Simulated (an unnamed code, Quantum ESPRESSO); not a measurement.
# Evanescent states of HfO2, fluorite type, lattice constant set to 4.993 Å, part 2 of 4

Aim: how fast states decay in the gap of HfO2, fluorite type, lattice constant set to 4.993 Å.

Quantum ESPRESSO 7.5; plane-wave DFT, LDA, JTH PAW pseudopotentials; cross-check by the unnamed code with PAW datasets.

So far. Step 2 (Self-consistent run): The run needed 12 iterations to bring the estimated error under 1e-09 Ry.

## 3. Complex band structure

Level of this step: complex band structure by pwcond; plane-wave DFT, LDA, JTH PAW pseudopotentials (Quantum ESPRESSO).

ikind = 0 solves one period of the crystal for all kz, real and complex, at each energy and k across. ewind and epsproj trim the two-dimensional plane-wave basis; nz1 sets the subslabs.

cbs.in reads:

```
&inputcond
  outdir = './out'
  prefixl = 'scf'
  band_file = 'cbs'
  ikind = 0
  ewind = 4.0
  epsproj = 1e-05
  nz1 = 7
  energy0 = 7.44
  denergy = -0.24
/
4
  0.00000000 0.00000000 1.00000000
  0.50000000 0.00000000 1.00000000
  0.50000000 0.50000000 1.00000000
  0.25000000 0.00000000 1.00000000
40
```

On the command line:

```sh
$ OMP_NUM_THREADS=1 mpirun -n 2 pwcond.x -in cbs.in > cbs.out
```

Output:

```text
[banner, memory and clock lines left out]
Program PWCOND v.7.5 starts

          URL

     ./out/scf.save/
     file Hf.LDA_PW-JTH.UPF: wavefunction(s)  5S 5P 6P 5D 0D renormalized
     file O.LDA_PW-JTH.UPF: wavefunction(s)  0S 2P 0P renormalized

     IMPORTANT: XC functional enforced from input :
     Exchange-correlation= PW
                           (   1   4   0   0   0   0   0)
     Any further DFT definition will be discarded
     Please, verify this is what you really want

     Reading collected, re-writing distributed wavefunctions

===== INPUT FILE containing the left lead =====

     GEOMETRY:

     lattice parameter (alat)  =       6.6718  a.u.
     the volume                =     420.0019 (a.u.)^3
     the cross section         =      44.5134 (a.u.)^2
     l of the unit cell        =       1.4142 (alat)
     number of atoms/cell      =            6
     number of atomic types    =            2

     crystal axes: (cart. coord. in units of alat)
               a(1) = (  1.0000  0.0000  0.0000 )
               a(2) = (  0.0000  1.0000  0.0000 )
               a(3) = (  0.0000  0.0000  1.4142 )

   Cartesian axes

     site n.     atom                  positions (alat units)
          1        Hf     tau(  1)=(  0.0000  0.0000  1.4142  )
          2        O      tau(  2)=(  0.5000  0.0000  0.3536  )
          3        O      tau(  3)=(  0.0000  0.5000  0.3536  )
          4        Hf     tau(  4)=(  0.5000  0.5000  0.7071  )
          5        O      tau(  5)=(  0.5000  0.0000  1.0607  )
          6        O      tau(  6)=(  0.0000  0.5000  1.0607  )

     nr1s                      =           30
     nr2s                      =           30
     nr3s                      =           45
     nr1sx                     =           30
     nr2sx                     =           30
     nr3sx                     =           45
     nr1                       =           45
     nr2                       =           45
     nr3                       =           60
     nr1x                      =           45
     nr2x                      =           45
     nr3x                      =           60

 _______________________________
  Radii of nonlocal spheres:

     type       ibeta     ang. mom.          radius (alat units)
       Hf         1         0                    0.3590
       Hf         2         0                    0.3590
       Hf         3         1                    0.3590
       Hf         4         1                    0.3590
       Hf         5         2                    0.3590
       Hf         6         2                    0.3590
       O          1         0                    0.2118
       O          2         0                    0.2118
       O          3         1                    0.2118
       O          4         1                    0.2118
----- General information -----

----- Complex band structure calculation -----

     nrx                       =           30
     nry                       =           30
     nz1                       =            7

     energy0               =         7.4E+00
     denergy               =        -2.4E-01
     nenergy               =         40
     ecut2d                =         4.5E+01
     ewind                 =         4.0E+00
     epsproj               =         1.0E-05

     number of k_|| points=    4
                       cryst. coord.
        k(    1) = (   0.0000000   0.0000000), wk =   0.2500000
        k(    2) = (   0.5000000   0.0000000), wk =   0.2500000
        k(    3) = (   0.5000000   0.5000000), wk =   0.2500000
        k(    4) = (   0.2500000   0.0000000), wk =   0.2500000
----- Information about left lead -----

     nocros                   =           18
     noins                    =           50
     norb                     =           86
     norbf                    =           86
     nrz                      =           45

      iorb      type   ibeta   ang. mom.   m       position (alat)
        1        1       1        0        1   taunew(   1)=(  0.0000  0.0000  0.0000)
        2        1       2        0        1   taunew(   2)=(  0.0000  0.0000  0.0000)
        3        1       3        1        1   taunew(   3)=(  0.0000  0.0000  0.0000)
        4        1       3        1        2   taunew(   4)=(  0.0000  0.0000  0.0000)
        5        1       3        1        3   taunew(   5)=(  0.0000  0.0000  0.0000)
        6        1       4        1        1   taunew(   6)=(  0.0000  0.0000  0.0000)
        7        1       4        1        2   taunew(   7)=(  0.0000  0.0000  0.0000)
        8        1       4        1        3   taunew(   8)=(  0.0000  0.0000  0.0000)
        9        1       5        2        1   taunew(   9)=(  0.0000  0.0000  0.0000)
       10        1       5        2        2   taunew(  10)=(  0.0000  0.0000  0.0000)
       11        1       5        2        3   taunew(  11)=(  0.0000  0.0000  0.0000)
       12        1       5        2        4   taunew(  12)=(  0.0000  0.0000  0.0000)
       13        1       5        2        5   taunew(  13)=(  0.0000  0.0000  0.0000)
       14        1       6        2        1   taunew(  14)=(  0.0000  0.0000  0.0000)
       15        1       6        2        2   taunew(  15)=(  0.0000  0.0000  0.0000)
       16        1       6        2        3   taunew(  16)=(  0.0000  0.0000  0.0000)
       17        1       6        2        4   taunew(  17)=(  0.0000  0.0000  0.0000)
       18        1       6        2        5   taunew(  18)=(  0.0000  0.0000  0.0000)
       19        2       1        0        1   taunew(  19)=(  0.5000  0.0000  0.3536)
       20        2       2        0        1   taunew(  20)=(  0.5000  0.0000  0.3536)
       21        2       3        1        1   taunew(  21)=(  0.5000  0.0000  0.3536)
       22        2       3        1        2   taunew(  22)=(  0.5000  0.0000  0.3536)
       23        2       3        1        3   taunew(  23)=(  0.5000  0.0000  0.3536)
       24        2       4        1        1   taunew(  24)=(  0.5000  0.0000  0.3536)
       25        2       4        1        2   taunew(  25)=(  0.5000  0.0000  0.3536)
       26        2       4        1        3   taunew(  26)=(  0.5000  0.0000  0.3536)
       27        2       1        0        1   taunew(  27)=(  0.0000  0.5000  0.3536)
       28        2       2        0        1   taunew(  28)=(  0.0000  0.5000  0.3536)
       29        2       3        1        1   taunew(  29)=(  0.0000  0.5000  0.3536)
       30        2       3        1        2   taunew(  30)=(  0.0000  0.5000  0.3536)
       31        2       3        1        3   taunew(  31)=(  0.0000  0.5000  0.3536)
       32        2       4        1        1   taunew(  32)=(  0.0000  0.5000  0.3536)
       33        2       4        1        2   taunew(  33)=(  0.0000  0.5000  0.3536)
       34        2       4        1        3   taunew(  34)=(  0.0000  0.5000  0.3536)
       35        1       1        0        1   taunew(  35)=(  0.5000  0.5000  0.7071)
       36        1       2        0        1   taunew(  36)=(  0.5000  0.5000  0.7071)
       37        1       3        1        1   taunew(  37)=(  0.5000  0.5000  0.7071)
       38        1       3        1        2   taunew(  38)=(  0.5000  0.5000  0.7071)
       39        1       3        1        3   taunew(  39)=(  0.5000  0.5000  0.7071)
       40        1       4        1        1   taunew(  40)=(  0.5000  0.5000  0.7071)
       41        1       4        1        2   taunew(  41)=(  0.5000  0.5000  0.7071)
       42        1       4        1        3   taunew(  42)=(  0.5000  0.5000  0.7071)
       43        1       5        2        1   taunew(  43)=(  0.5000  0.5000  0.7071)
       44        1       5        2        2   taunew(  44)=(  0.5000  0.5000  0.7071)
       45        1       5        2        3   taunew(  45)=(  0.5000  0.5000  0.7071)
       46        1       5        2        4   taunew(  46)=(  0.5000  0.5000  0.7071)
       47        1       5        2        5   taunew(  47)=(  0.5000  0.5000  0.7071)
       48        1       6        2        1   taunew(  48)=(  0.5000  0.5000  0.7071)
       49        1       6        2        2   taunew(  49)=(  0.5000  0.5000  0.7071)
       50        1       6        2        3   taunew(  50)=(  0.5000  0.5000  0.7071)
       51        1       6        2        4   taunew(  51)=(  0.5000  0.5000  0.7071)
       52        1       6        2        5   taunew(  52)=(  0.5000  0.5000  0.7071)
       53        2       1        0        1   taunew(  53)=(  0.5000  0.0000  1.0607)
       54        2       2        0        1   taunew(  54)=(  0.5000  0.0000  1.0607)
       55        2       3        1        1   taunew(  55)=(  0.5000  0.0000  1.0607)
       56        2       3        1        2   taunew(  56)=(  0.5000  0.0000  1.0607)
       57        2       3        1        3   taunew(  57)=(  0.5000  0.0000  1.0607)
       58        2       4        1        1   taunew(  58)=(  0.5000  0.0000  1.0607)
       59        2       4        1        2   taunew(  59)=(  0.5000  0.0000  1.0607)
       60        2       4        1        3   taunew(  60)=(  0.5000  0.0000  1.0607)
       61        2       1        0        1   taunew(  61)=(  0.0000  0.5000  1.0607)
       62        2       2        0        1   taunew(  62)=(  0.0000  0.5000  1.0607)
       63        2       3        1        1   taunew(  63)=(  0.0000  0.5000  1.0607)
       64        2       3        1        2   taunew(  64)=(  0.0000  0.5000  1.0607)
       65        2       3        1        3   taunew(  65)=(  0.0000  0.5000  1.0607)
       66        2       4        1        1   taunew(  66)=(  0.0000  0.5000  1.0607)
       67        2       4        1        2   taunew(  67)=(  0.0000  0.5000  1.0607)
       68        2       4        1        3   taunew(  68)=(  0.0000  0.5000  1.0607)
       69        1       1        0        1   taunew(  69)=(  0.0000  0.0000  1.4142)
       70        1       2        0        1   taunew(  70)=(  0.0000  0.0000  1.4142)
       71        1       3        1        1   taunew(  71)=(  0.0000  0.0000  1.4142)
       72        1       3        1        2   taunew(  72)=(  0.0000  0.0000  1.4142)
       73        1       3        1        3   taunew(  73)=(  0.0000  0.0000  1.4142)
       74        1       4        1        1   taunew(  74)=(  0.0000  0.0000  1.4142)
       75        1       4        1        2   taunew(  75)=(  0.0000  0.0000  1.4142)
       76        1       4        1        3   taunew(  76)=(  0.0000  0.0000  1.4142)
       77        1       5        2        1   taunew(  77)=(  0.0000  0.0000  1.4142)
       78        1       5        2        2   taunew(  78)=(  0.0000  0.0000  1.4142)
       79        1       5        2        3   taunew(  79)=(  0.0000  0.0000  1.4142)
       80        1       5        2        4   taunew(  80)=(  0.0000  0.0000  1.4142)
       81        1       5        2        5   taunew(  81)=(  0.0000  0.0000  1.4142)
       82        1       6        2        1   taunew(  82)=(  0.0000  0.0000  1.4142)
       83        1       6        2        2   taunew(  83)=(  0.0000  0.0000  1.4142)
       84        1       6        2        3   taunew(  84)=(  0.0000  0.0000  1.4142)
       85        1       6        2        4   taunew(  85)=(  0.0000  0.0000  1.4142)
       86        1       6        2        5   taunew(  86)=(  0.0000  0.0000  1.4142)
 ngper, shell number =          161          25
 ngper, n2d =          161         133
---  E-Ef =    7.4400000  k =    0.0000000   0.0000000
---  ie =          1  ik =          1
 Nchannels of the left tip =            2
 Right moving states:
   k1(2pi/a)   k2(2pi/a)   E-Ef (eV)
   0.1542263  -0.0000000   7.4400000
   0.3548667   0.0000000   7.4400000
 Left moving states:
   k1(2pi/a)   k2(2pi/a)   E-Ef (eV)
  -0.1542263  -0.0000000   7.4400000
  -0.3548667   0.0000000   7.4400000

---  E-Ef =    7.2000000  k =    0.0000000   0.0000000
---  ie =          2  ik =          1
 Nchannels of the left tip =            2
 Right moving states:
   k1(2pi/a)   k2(2pi/a)   E-Ef (eV)
   0.0968432  -0.0000000   7.2000000
   0.3140564   0.0000000   7.2000000
 Left moving states:
   k1(2pi/a)   k2(2pi/a)   E-Ef (eV)
  -0.0968432  -0.0000000   7.2000000
  -0.3140564   0.0000000   7.2000000
[... further energies and points left out ...]
---  E-Ef =   -1.6800000  k =    0.2500000   0.0000000
---  ie =         39  ik =          4
 Nchannels of the left tip =            3
 Right moving states:
   k1(2pi/a)   k2(2pi/a)   E-Ef (eV)
   0.0823773  -0.0000000  -1.6800000
   0.2837881   0.0000000  -1.6800000
  -0.3131557   0.0000000  -1.6800000
 Left moving states:
   k1(2pi/a)   k2(2pi/a)   E-Ef (eV)
  -0.0823773  -0.0000000  -1.6800000
  -0.2837881   0.0000000  -1.6800000
   0.3131557  -0.0000000  -1.6800000

---  E-Ef =   -1.9200000  k =    0.2500000   0.0000000
---  ie =         40  ik =          4
 Nchannels of the left tip =            2
 Right moving states:
   k1(2pi/a)   k2(2pi/a)   E-Ef (eV)
   0.2047214  -0.0000000  -1.9200000
  -0.3485636   0.0000000  -1.9200000
 Left moving states:
   k1(2pi/a)   k2(2pi/a)   E-Ef (eV)
  -0.2047214  -0.0000000  -1.9200000
   0.3485636  -0.0000000  -1.9200000

Note: The following floating-point exceptions are signalling: IEEE_UNDERFLOW_FLAG IEEE_DENORMAL
Note: The following floating-point exceptions are signalling: IEEE_UNDERFLOW_FLAG IEEE_DENORMAL
```

Read from the output:

```
peak of the smallest κ at the zone centre : 0.268 Å⁻¹
energy of the peak at the zone centre     : 1.92 eV
peak of the smallest κ at (1/2, 0)        : 0.492 Å⁻¹
peak of the smallest κ at (1/2, 1/2)      : 0.485 Å⁻¹
peak of the smallest κ at (1/4, 0)        : 0.327 Å⁻¹
```

K across = (0, 0) in the cell's reciprocal vectors; values within 0.0025 1/Å of each other count once, columns are sorted by size at each energy, a dash where no further value was kept. The Im kz of the slowest decaying states by energy, zero at the highest filled level of the SCF mesh:

| energy (eV) | decay 1 (Å⁻¹) | decay 2 (Å⁻¹) | decay 3 (Å⁻¹) |
| --- | --- | --- | --- |
| -1.92 | 0.185 | 0.808 | 0.965 |
| -1.68 | 0.081 | 0.762 | 0.95 |
| -1.20 | 0.635 | 0.917 | 1.12 |
| -0.96 | 0.533 | 0.9 | 1.1 |
| -0.72 | 0.325 | 0.883 | 1.08 |
| -0.24 | 0.143 | 0.426 | 0.845 |
| 0.00 | 0.02 | 0.176 | 0.498 |
| 0.24 | 0.132 | 0.201 | 0.549 |
| 0.72 | 0.217 | 0.235 | 0.618 |
| 0.96 | 0.246 | 0.643 | 0.734 |
| 1.20 | 0.256 | 0.269 | 0.664 |
| 1.68 | 0.267 | 0.304 | 0.65 |
| 1.92 | 0.268 | 0.317 | 0.617 |
| 2.16 | 0.267 | 0.329 | 0.582 |
| 2.64 | 0.254 | 0.345 | 0.498 |
| 2.88 | 0.242 | 0.351 | 0.446 |
| 3.36 | 0.193 | 0.302 | 0.357 |
| 3.60 | 0.141 | 0.172 | 0.295 |
| 3.84 | 0.358 | 0.521 | 0.746 |
| 4.32 | 0.351 | 0.433 | 0.743 |
| 4.56 | 0.052 | 0.346 | 0.39 |
| 4.80 | 0.212 | 0.338 | 0.35 |
| 5.28 | 0.269 | 0.317 | 0.323 |
| 5.52 | 0.223 | 0.302 | 0.352 |
| 5.76 | 0.163 | 0.212 | 0.285 |
| 6.24 | 0.237 | 0.387 | 0.4 |
| 6.48 | 0.202 | 0.408 | 0.439 |
| 6.72 | 0.156 | 0.413 | 0.481 |
| 7.20 | 0.419 | 0.543 | 0.608 |
| 7.44 | 0.421 | 0.566 | 0.581 |

K across = (0, 0) in the cell's reciprocal vectors. The Re kz of states that move upwards by energy, zero at the highest filled level of the SCF mesh:

| energy (eV) | channel 1 (Å⁻¹) | channel 2 (Å⁻¹) | channel 3 (Å⁻¹) | channel 4 (Å⁻¹) |
| --- | --- | --- | --- | --- |
| -1.92 | -0.435 | -0.299 | - | - |
| -1.44 | -0.363 | -0.226 | 0.184 | 0.184 |
| -1.20 | -0.325 | -0.185 | 0.304 | 0.304 |
| -0.72 | -0.242 | -0.0649 | 0.603 | 0.603 |
| -0.48 | -0.194 | - | - | - |
| 0.00 | - | - | - | - |
| 0.24 | - | - | - | - |
| 0.72 | - | - | - | - |
| 0.96 | - | - | - | - |
| 1.44 | - | - | - | - |
| 1.92 | - | - | - | - |
| 2.16 | - | - | - | - |
| 2.64 | - | - | - | - |
| 2.88 | - | - | - | - |
| 3.36 | - | - | - | - |
| 3.60 | - | - | - | - |
| 4.08 | 0.208 | 0.348 | 0.363 | - |
| 4.56 | 0.618 | - | - | - |
| 4.80 | -0.532 | - | - | - |
| 5.28 | -0.305 | - | - | - |
| 5.52 | -0.138 | - | - | - |
| 6.00 | - | - | - | - |
| 6.24 | 0.152 | - | - | - |
| 6.72 | 0.287 | - | - | - |
| 6.96 | 0.342 | - | - | - |
| 7.44 | 0.194 | 0.447 | - | - |

K across = (1/2, 0) in the cell's reciprocal vectors; values within 0.0025 1/Å of each other count once, columns are sorted by size at each energy, a dash where no further value was kept. Table of Im kz of the slowest decaying states by energy, zero at the highest filled level of the SCF mesh:

| energy (eV) | decay 1 (Å⁻¹) | decay 2 (Å⁻¹) | decay 3 (Å⁻¹) |
| --- | --- | --- | --- |
| -1.92 | 0.035 | 0.041 | 0.261 |
| -1.44 | 0.272 | 0.417 | - |
| -0.96 | 0.365 | 0.507 | 1.14 |
| -0.48 | 0.193 | 0.421 | - |
| -0.24 | 0.266 | 0.441 | 0.59 |
| 0.00 | 0.317 | 0.458 | 0.608 |
| 0.24 | 0.357 | 0.471 | 0.623 |
| 0.72 | 0.417 | 0.489 | 0.642 |
| 1.20 | 0.46 | 0.496 | - |
| 1.68 | 0.492 | 0.495 | 0.645 |
| 2.16 | 0.485 | 0.513 | 0.633 |
| 2.64 | 0.465 | 0.518 | 0.617 |
| 2.88 | 0.45 | 0.511 | 0.611 |
| 3.36 | 0.41 | 0.466 | 0.609 |
| 3.84 | 0.346 | 0.367 | 0.614 |
| 4.32 | 0.23 | 0.623 | 0.646 |
| 4.80 | 0.419 | 0.424 | 0.634 |
| 5.28 | 0.464 | 0.647 | 1.43 |
| 5.76 | 0.278 | 0.45 | 0.664 |
| 6.00 | 0.336 | 0.43 | 0.674 |
| 6.48 | 0.367 | 0.411 | 0.696 |
| 6.96 | 0.253 | 0.458 | 0.718 |
| 7.44 | 0.099 | 0.487 | - |

K across = (1/2, 1/2) in the cell's reciprocal vectors; values within 0.0025 1/Å of each other count once, columns are sorted by size at each energy, a dash where no further value was kept. The Im kz of the slowest decaying states by energy, zero at the highest filled level of the SCF mesh:

| energy (eV) | decay 1 (Å⁻¹) | decay 2 (Å⁻¹) | decay 3 (Å⁻¹) |
| --- | --- | --- | --- |
| -1.92 | 0.407 | 0.514 | - |
| -1.68 | 0.226 | 0.425 | - |
| -1.20 | 0.336 | 0.377 | 0.453 |
| -0.96 | 0.408 | 0.416 | 0.463 |
| -0.72 | 0.402 | 0.465 | 0.471 |
| -0.24 | 0.092 | 0.097 | 0.482 |
| 0.00 | 0.025 | 0.044 | 0.485 |
| 0.24 | 0.385 | 0.486 | 0.617 |
| 0.72 | 0.483 | 0.58 | 0.669 |
| 0.96 | 0.478 | 0.636 | - |
| 1.20 | 0.472 | 0.68 | 0.712 |
| 1.68 | 0.452 | 0.744 | 0.748 |
| 1.92 | 0.438 | 0.764 | 0.768 |
| 2.16 | 0.42 | 0.779 | 0.787 |
| 2.64 | 0.372 | 0.805 | 0.817 |
| 2.88 | 0.339 | 0.817 | 0.827 |
| 3.36 | 0.235 | 0.839 | 0.842 |
| 3.60 | 0.135 | 0.846 | - |
| 3.84 | 0.849 | 0.857 | 0.875 |
| 4.32 | 0.799 | 0.849 | - |
| 4.56 | 0.757 | 0.847 | 0.879 |
| 4.80 | 0.71 | 0.843 | 0.885 |
| 5.28 | 0.582 | 0.831 | 0.894 |
| 5.52 | 0.456 | 0.822 | 0.897 |
| 5.76 | 0.381 | 0.811 | 0.872 |
| 6.24 | 0.495 | 0.777 | 0.783 |
| 6.48 | 0.524 | 0.718 | 0.766 |
| 6.72 | 0.546 | 0.64 | 0.745 |
| 7.20 | 0.576 | 0.691 | 0.811 |
| 7.44 | 0.586 | 0.655 | 0.866 |

K across = (1/4, 0) in the cell's reciprocal vectors; values within 0.0025 1/Å of each other count once, columns are sorted by size at each energy, a dash where no further value was kept. Im kz of the slowest decaying states against energy, zero at the highest filled level of the SCF mesh:

| energy (eV) | decay 1 (Å⁻¹) | decay 2 (Å⁻¹) | decay 3 (Å⁻¹) |
| --- | --- | --- | --- |
| -1.92 | 0.092 | 0.282 | 0.663 |
| -1.44 | 0.544 | 1.41 | 1.76 |
| -0.96 | 0.293 | 0.577 | 0.629 |
| -0.48 | 0.088 | 0.406 | 0.645 |
| -0.24 | 0.107 | 0.156 | 0.441 |
| 0.00 | 0.178 | 0.198 | 0.469 |
| 0.24 | 0.224 | 0.229 | 0.492 |
| 0.72 | 0.274 | 0.287 | 0.523 |
| 1.20 | 0.302 | 0.329 | 0.543 |
| 1.68 | 0.32 | 0.357 | 0.552 |
| 2.16 | 0.327 | 0.375 | 0.551 |
| 2.64 | 0.323 | 0.382 | 0.54 |
| 2.88 | 0.317 | 0.382 | 0.531 |
| 3.36 | 0.289 | 0.368 | 0.501 |
| 3.84 | 0.223 | 0.32 | 0.449 |
| 4.32 | 0.338 | 0.599 | 0.637 |
| 4.80 | 0.433 | 0.518 | 0.617 |
| 5.28 | 0.287 | 0.459 | 0.545 |
| 5.76 | 0.21 | 0.333 | 0.412 |
| 6.00 | 0.28 | 0.336 | 0.387 |
| 6.48 | 0.309 | 0.328 | 0.358 |
| 6.96 | 0.213 | 0.234 | 0.278 |
| 7.44 | 0.243 | 0.409 | 0.426 |

(Part 2 of 4 ends here.)

[Logs are printed without paths, hosts, clocks, repeated set-up lines and the standing remarks that a program may print on its own settings, such as how far it seeks lower states.]

[Hosts, paths, dates, database ids (printed as entryN), source tags and the programs' standing remarks are cut or masked in the printed files.]

[Maps of the electrostatic potential energy from the unnamed code leave out the sawtooth potential of an applied field or a dipole correction, so their vacuum need not be flat; planar profiles and work functions include it.]
